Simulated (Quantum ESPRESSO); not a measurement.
# Carriers in Al3Ga5N8 (alloy, x = 0.625, one random ordering in a cell of 16 atoms, cell built by hand), part 5 of 7

Aim: where do the bands of Al3Ga5N8 (alloy, x = 0.625, one random ordering in a cell of 16 atoms, cell built by hand) have their extrema, how heavy are electrons and holes, and what Seebeck coefficient follows?

Quantum ESPRESSO 7.5; DFT PBEsol, scalar-relativistic, plane waves, GBRV ultrasoft pseudopotentials.

So far, gap on the ground-state mesh (eV): step 2 (a first look on a coarse mesh) 2.49; step 3 (relaxation) 2.51. The relaxed cell has a = 6.301, c = 8.892 Å (conventional setting).

The structure was built from a prototype and need not be the compound's stable phase.

### Step 6. Bands along a path

The levels are followed along a path through the zone.

A path through the symmetry points, for the eye.

File bands.in:

```
&control
  verbosity = 'high'
   calculation = 'bands'
   prefix = 'x'
   outdir = './tmp'
   pseudo_dir = './pseudo'
/
&system
  nbnd = 94
   ibrav = 0
   nat = 16
   ntyp = 3
   ecutwfc = 45.0
   ecutrho = 270.0
   occupations = 'fixed'
/
&electrons
  diago_full_acc = .true.
  diago_thr_init = 1.0d-9
   conv_thr = 1.0d-12
   mixing_beta = 0.7
   electron_maxstep = 100
/
ATOMIC_SPECIES
 Ga     69.7230  Ga.upf
 Al     26.9815  Al.upf
 N      14.0070  N.upf
CELL_PARAMETERS angstrom
    -3.150378907    3.150378907    4.446176798
     3.150378907   -3.150378907    4.446176798
     3.150378907    3.150378907   -4.446176798
ATOMIC_POSITIONS crystal
 Ga     0.250159469   0.250159469   0.500318937
 Ga     0.250159469   0.749840531   0.000000000
 Al     0.250000000   0.750000000   0.500000000
 Al     0.250469822   0.250469822   0.000000000
 Al     0.749530178   0.749530178   0.000000000
 Ga     0.750000000   0.250000000   0.500000000
 Ga     0.749840531   0.250159469   0.000000000
 Ga     0.749840531   0.749840531   0.499681063
 N      0.380135379   0.630090536   0.750044843
 N      0.372568041   0.127645708   0.244922334
 N      0.369909464   0.119954307   0.750044843
 N      0.369909464   0.619864621   0.249955157
 N      0.872354292   0.117276626   0.244922334
 N      0.872354292   0.627431959   0.755077666
 N      0.880045693   0.630090536   0.249955157
 N      0.882723374   0.127645708   0.755077666
K_POINTS crystal
 76
   0.000000000  0.000000000  0.000000000 1
   0.000000000  0.000000000  0.062500000 1
   0.000000000  0.000000000  0.125000000 1
   0.000000000  0.000000000  0.187500000 1
   0.000000000  0.000000000  0.250000000 1
   0.000000000  0.000000000  0.312500000 1
   0.000000000  0.000000000  0.375000000 1
   0.000000000  0.000000000  0.437500000 1
      [... 68 more points cut here ...]
```

Started as:

```sh
$ OMP_NUM_THREADS=1 mpirun -n 4 pw.x -nk 4 -in bands.in > bands.out
```

The log of the run:

```text
[banner, memory and clock lines left out]
Program PWSCF v.7.5

     Atomic positions and unit cell read from directory:
     ./tmp/x.save/

     Message from routine setup:
     using ibrav=0 with symmetry is DISCOURAGED, use correct ibrav instead

     G-vector sticks info

     bravais-lattice index     =            0
     lattice parameter (alat)  =      11.8945  a.u.
     unit-cell volume          =    1191.1567 (a.u.)^3
     number of atoms/cell      =           16
     number of atomic types    =            3
     number of electrons       =       144.00
     number of Kohn-Sham states=           94
     kinetic-energy cutoff     =      45.0000  Ry
     charge density cutoff     =     270.0000  Ry
     Exchange-correlation= SLA  PW   PSX  PSC
                           (   1   4  10   8   0   0   0)

     celldm(1)=  11.894511  celldm(2)=   0.000000  celldm(3)=   0.000000
     celldm(4)=   0.000000  celldm(5)=   0.000000  celldm(6)=   0.000000

     crystal axes: (cart. coord. in units of alat)
               a(1) = (  -0.500513   0.500513   0.706381 )
               a(2) = (   0.500513  -0.500513   0.706381 )
               a(3) = (   0.500513   0.500513  -0.706381 )

     reciprocal axes: (cart. coord. in units 2 pi/alat)
               b(1) = ( -0.000000  0.998976  0.707833 )
               b(2) = (  0.998976 -0.000000  0.707833 )
               b(3) = (  0.998976  0.998976  0.000000 )

     PseudoPot. # 1 for Ga read from file:
     ./pseudo/Ga.upf
     Pseudo is Ultrasoft + core correction, Zval = 19.0
     Using radial grid of  871 points,  6 beta functions with:
                l(1) =   0
                l(2) =   0
                l(3) =   1
                l(4) =   1
                l(5) =   2
                l(6) =   2
     Q(r) pseudized with  8 coefficients,  rinner =    1.250   1.250   1.250
                                                       1.250   1.250

     PseudoPot. # 2 for Al read from file:
     ./pseudo/Al.upf
     Pseudo is Ultrasoft + core correction, Zval =  3.0
     Using radial grid of  893 points,  3 beta functions with:
                l(1) =   0
                l(2) =   1
                l(3) =   2
     Q(r) pseudized with  8 coefficients,  rinner =    0.900   0.900   0.900
                                                       0.900   0.900

     PseudoPot. # 3 for N  read from file:
     ./pseudo/N.upf
     Pseudo is Ultrasoft + core correction, Zval =  5.0
     Using radial grid of  729 points,  4 beta functions with:
                l(1) =   0
                l(2) =   0
                l(3) =   1
                l(4) =   1
     Q(r) pseudized with  8 coefficients,  rinner =    0.900   0.900   0.900

     atomic species   valence    mass     pseudopotential
     Ga               19.00    69.72300     Ga( 1.00)
     Al                3.00    26.98150     Al( 1.00)
     N                 5.00    14.00700     N ( 1.00)

      8 Sym. Ops. (no inversion) found

   Cartesian axes

     site n.     atom                  positions (alat units)
         1        Ga     tau(   1) = (   0.2504160   0.2504160   0.0000000  )
         2        Ga     tau(   2) = (   0.2500967  -0.2500967   0.7063810  )
         3        Al     tau(   3) = (   0.5005127   0.0000000   0.3531905  )
         4        Al     tau(   4) = (   0.0000000  -0.0000000   0.3538543  )
         5        Al     tau(   5) = (  -0.0000000   0.0000000   1.0589078  )
         6        Ga     tau(   6) = (   0.0000000   0.5005127   0.3531905  )
         7        Ga     tau(   7) = (  -0.2500967   0.2500967   0.7063810  )
         8        Ga     tau(   8) = (   0.2500967   0.2500967   0.7063810  )
         9        N      tau(   9) = (   0.5005127   0.2503012   0.1837870  )
        10        N      tau(  10) = (   0.0000000   0.2451735   0.1803330  )
        11        N      tau(  11) = (   0.2503012   0.5005127  -0.1837870  )
        12        N      tau(  12) = (   0.2502114   0.0000000   0.5225940  )
        13        N      tau(  13) = (  -0.2553392   0.5005127   0.5260480  )
        14        N      tau(  14) = (   0.2553392   0.5005127   0.5260480  )
        15        N      tau(  15) = (   0.0000000   0.2502114   0.8901680  )
        16        N      tau(  16) = (   0.0000000   0.7558519   0.1803330  )

   Crystallographic axes

     site n.     atom                  positions (cryst. coord.)
         1        Ga     tau(   1) = (  0.2501595  0.2501595  0.5003189  )
         2        Ga     tau(   2) = (  0.2501595  0.7498405 -0.0000000  )
         3        Al     tau(   3) = (  0.2500000  0.7500000  0.5000000  )
         4        Al     tau(   4) = (  0.2504698  0.2504698  0.0000000  )
         5        Al     tau(   5) = (  0.7495302  0.7495302 -0.0000000  )
         6        Ga     tau(   6) = (  0.7500000  0.2500000  0.5000000  )
         7        Ga     tau(   7) = (  0.7498405  0.2501595  0.0000000  )
         8        Ga     tau(   8) = (  0.7498405  0.7498405  0.4996811  )
         9        N      tau(   9) = (  0.3801354  0.6300905  0.7500448  )
        10        N      tau(  10) = (  0.3725680  0.1276457  0.2449223  )
        11        N      tau(  11) = (  0.3699095  0.1199543  0.7500448  )
        12        N      tau(  12) = (  0.3699095  0.6198646  0.2499552  )
        13        N      tau(  13) = (  0.8723543  0.1172766  0.2449223  )
        14        N      tau(  14) = (  0.8723543  0.6274320  0.7550777  )
        15        N      tau(  15) = (  0.8800457  0.6300905  0.2499552  )
        16        N      tau(  16) = (  0.8827234  0.1276457  0.7550777  )

     number of k points=    76
                       cart. coord. in units 2pi/alat
        k(    1) = (   0.0000000   0.0000000   0.0000000), wk =   0.0263158
        k(    2) = (   0.0624360   0.0624360   0.0000000), wk =   0.0263158
        k(    3) = (   0.1248720   0.1248720   0.0000000), wk =   0.0263158
        k(    4) = (   0.1873079   0.1873079   0.0000000), wk =   0.0263158
        k(    5) = (   0.2497439   0.2497439   0.0000000), wk =   0.0263158
        k(    6) = (   0.3121799   0.3121799   0.0000000), wk =   0.0263158
        [...]

                       cryst. coord.
        k(    1) = (   0.0000000   0.0000000   0.0000000), wk =   0.0263158
        k(    2) = (  -0.0000000   0.0000000   0.0625000), wk =   0.0263158
        k(    3) = (  -0.0000000   0.0000000   0.1250000), wk =   0.0263158
        k(    4) = (  -0.0000000   0.0000000   0.1875000), wk =   0.0263158
        k(    5) = (  -0.0000000   0.0000000   0.2500000), wk =   0.0263158
        k(    6) = (   0.0000000  -0.0000000   0.3125000), wk =   0.0263158
        [...]

     Dense  grid:    89199 G-vectors     FFT dimensions: (  64,  64,  64)

     Smooth grid:    48583 G-vectors     FFT dimensions: (  54,  54,  54)

     Dynamical RAM for                 wfc:       8.71 MB

     Dynamical RAM for     wfc (w. buffer):       8.71 MB

     Dynamical RAM for           str. fact:       4.08 MB

     Dynamical RAM for           local pot:       0.00 MB

     Dynamical RAM for          nlocal pot:      16.77 MB

     Dynamical RAM for                qrad:       3.96 MB

     Dynamical RAM for          rho,v,vnew:      10.08 MB

     Dynamical RAM for           G-vectors:       5.47 MB

     Dynamical RAM for          h,s,v(r/c):       1.62 MB

     Dynamical RAM for          <psi|beta>:       0.26 MB

     Dynamical RAM for                 psi:      17.42 MB

     Dynamical RAM for                hpsi:      17.42 MB

     Dynamical RAM for                spsi:      17.42 MB

     Dynamical RAM for      wfcinit/wfcrot:      17.62 MB

     Dynamical RAM for           addusdens:      67.03 MB

     The potential is recalculated from file :
     ./tmp/x.save/charge-density

     Starting wfcs are  104 randomized atomic wfcs

     Band Structure Calculation
     Davidson diagonalization with overlap

     Computing kpt #:     1  of    19 on this pool

     Computing kpt #:     2  of    19 on this pool

     Computing kpt #:     3  of    19 on this pool

     Computing kpt #:     4  of    19 on this pool

     Computing kpt #:     5  of    19 on this pool

     Computing kpt #:     6  of    19 on this pool

     Computing kpt #:     7  of    19 on this pool

     Computing kpt #:     8  of    19 on this pool

     Computing kpt #:     9  of    19 on this pool

     Computing kpt #:    10  of    19 on this pool

     Computing kpt #:    11  of    19 on this pool

     Computing kpt #:    12  of    19 on this pool

     Computing kpt #:    13  of    19 on this pool

     Computing kpt #:    14  of    19 on this pool

     Computing kpt #:    15  of    19 on this pool

     Computing kpt #:    16  of    19 on this pool

     Computing kpt #:    17  of    19 on this pool

     Computing kpt #:    18  of    19 on this pool

     Computing kpt #:    19  of    19 on this pool

     ethr =  1.00E-09,  avg # of iterations = 40.1

     End of band structure calculation

          k = 0.0000 0.0000 0.0000 (  6017 PWs)   bands (ev):

   -82.8769 -82.8762 -82.8760 -82.8760 -82.8709 -82.8702 -82.8699 -82.8699
   -82.8650 -82.8650 -82.8646 -82.8646 -82.8323 -82.8198 -82.8198  -6.2455
    -5.2414  -5.0800  -5.0722  -5.0722  -4.7860  -4.7037  -4.7037  -3.6863
    -3.6863  -3.6684  -3.6673  -3.6351  -3.6220  -3.6019  -3.5863  -3.5863
    -3.5139  -3.4990  -3.4990  -3.4645  -3.4222  -3.4220  -3.4049  -3.4049
    -3.3564  -2.7332  -2.7332  -2.4647  -2.3797  -2.0527  -2.0527  -1.9853
     2.4449   2.4449   2.6511   3.0575   3.2595   3.6563   4.1748   6.9388
     6.9388   6.9672   6.9680   6.9711   6.9711   8.3921   8.3921   8.4269
     8.5101   8.6769   8.6769   8.6985   8.7330   9.3099   9.3933   9.3933
    11.9038  12.6266  12.6266  12.7463  14.3963  14.3963  14.8703  15.6682
    15.7066  16.6008  17.6544  18.3537  18.3537  18.5577  18.6907  19.3880
    19.4636  19.7908  19.8865  20.1658  20.1658  20.2136

          k = 0.0624 0.0624 0.0000 (  6066 PWs)   bands (ev):

   -82.8769 -82.8763 -82.8762 -82.8762 -82.8709 -82.8702 -82.8702 -82.8702
   -82.8652 -82.8652 -82.8650 -82.8647 -82.8326 -82.8199 -82.8199  -6.2288
    -5.2411  -5.0830  -5.0716  -5.0714  -4.7861  -4.7084  -4.7042  -3.6865
    -3.6855  -3.6678  -3.6633  -3.6350  -3.6231  -3.6024  -3.5869  -3.5832
    -3.5151  -3.4992  -3.4991  -3.4693  -3.4240  -3.4223  -3.4074  -3.4063
[...]
19.5078  19.8288  19.8964  20.1720  20.2095  20.2428

          k = 0.1249 0.1249 0.0000 (  6070 PWs)   bands (ev):

[...]
19.6510  19.8816  19.9535  20.0062  20.3059  20.3291

          k = 0.1873 0.1873 0.0000 (  6070 PWs)   bands (ev):

[...]
19.7462  19.7955  19.9087  20.0840  20.4228  20.4442

     [... levels at further points cut ...]
          k = 0.0000 0.0000 0.7078 (  6074 PWs)   bands (ev):

[...]
-3.6446  -3.6394  -3.6388  -3.6388  -3.6263  -3.6127  -3.5899  -3.5166
    -3.5166  -3.5077  -3.4906  -3.4825  -3.4825  -3.4582  -3.4460  -3.4259
    -3.4174  -3.2896  -2.8342  -2.8342  -2.7317  -2.5120  -1.8653  -1.8653
     4.0036   4.0427   4.0427   4.2608   4.8182   4.8444   5.4580   5.6371
     5.9833   5.9943   5.9943   6.3096   6.3652   6.3652   6.3786   6.6560
     7.8232   7.8232   8.2489   8.2489   8.4102   8.4102   8.5212   8.7069
    14.3584  14.4729  15.4747  15.4747  16.3174  16.3174  16.3880  16.5461
    16.7321  17.1285  17.1947  17.1947  17.5090  18.0160  18.1040  19.2931
    19.2931  19.6321  20.0733  20.1801  20.1801  20.2143

     XML data file, pseudopotentials, collected wavefunctions
```

Elapsed: 4.4 min, on 4 MPI ranks of Arm Neoverse V2, shared host; peak memory 0.15 GiB; 18 min of CPU time.

Electronic bands along the path, in eV, zero at the Fermi or highest occupied level of the dense run; v1 is the highest filled band, c1 the lowest empty one:

```tsv
point	v4	v3	v2	v1	c1	c2	c3	c4
Γ	-0.66	-0.08	0.00	0.00	2.51	3.23	3.23	3.35
halfway	-0.81	-0.73	-0.42	-0.41	3.82	3.96	4.47	4.52
X	-0.98	-0.97	-0.83	-0.65	4.95	4.99	6.04	6.05
halfway	-1.21	-1.14	-0.80	-0.66	5.17	5.18	6.09	6.12
P	-0.96	-0.95	-0.95	-0.75	5.59	5.71	5.80	5.80
halfway	-1.15	-1.06	-0.53	-0.40	5.15	5.26	5.52	5.65
N	-0.56	-0.50	-0.36	-0.35	4.70	4.80	5.28	5.45
halfway	-0.72	-0.67	-0.16	-0.13	3.53	4.00	4.00	4.09
Γ	-0.66	-0.08	0.00	0.00	2.51	3.23	3.23	3.35
halfway	-0.80	-0.66	-0.41	-0.41	3.73	4.13	4.48	4.48
M	-0.98	-0.98	-0.87	-0.69	4.96	5.08	6.08	6.08
halfway	-1.13	-1.10	-0.94	-0.60	5.09	5.16	6.11	6.12
S	-1.31	-1.20	-1.08	-0.42	5.32	5.38	5.79	6.21
jump to S0	-1.31	-1.20	-1.08	-0.42	5.32	5.38	5.79	6.21
halfway	-0.96	-0.83	-0.55	-0.07	3.90	4.28	4.39	4.46
Γ	-0.66	-0.08	0.00	0.00	2.51	3.23	3.23	3.35
jump to X	-0.98	-0.97	-0.83	-0.65	4.95	4.99	6.04	6.05
halfway	-1.18	-1.13	-0.87	-0.62	5.17	5.18	6.11	6.13
R	-1.05	-0.97	-0.83	-0.78	5.62	5.64	5.75	5.96
jump to G	-1.05	-0.97	-0.83	-0.78	5.62	5.64	5.75	5.96
halfway	-1.19	-1.03	-0.82	-0.69	5.21	5.24	6.14	6.16
M	-0.98	-0.98	-0.87	-0.69	4.96	5.08	6.08	6.08
```

The path shows a direct gap of 2.51 eV (valence top at Γ, conduction bottom at Γ).

(Part 5 of 7 ends here.)

[Launcher and loader lines and one remark on files are left out of these logs.]

[Logs are printed without paths, hosts, clocks, repeated set-up lines and the standing remarks that a program may print on its own settings, such as how far it seeks lower states.]

[Hosts, paths, dates, database ids (printed as entryN), source tags and the programs' standing remarks are cut or masked in the printed files.]
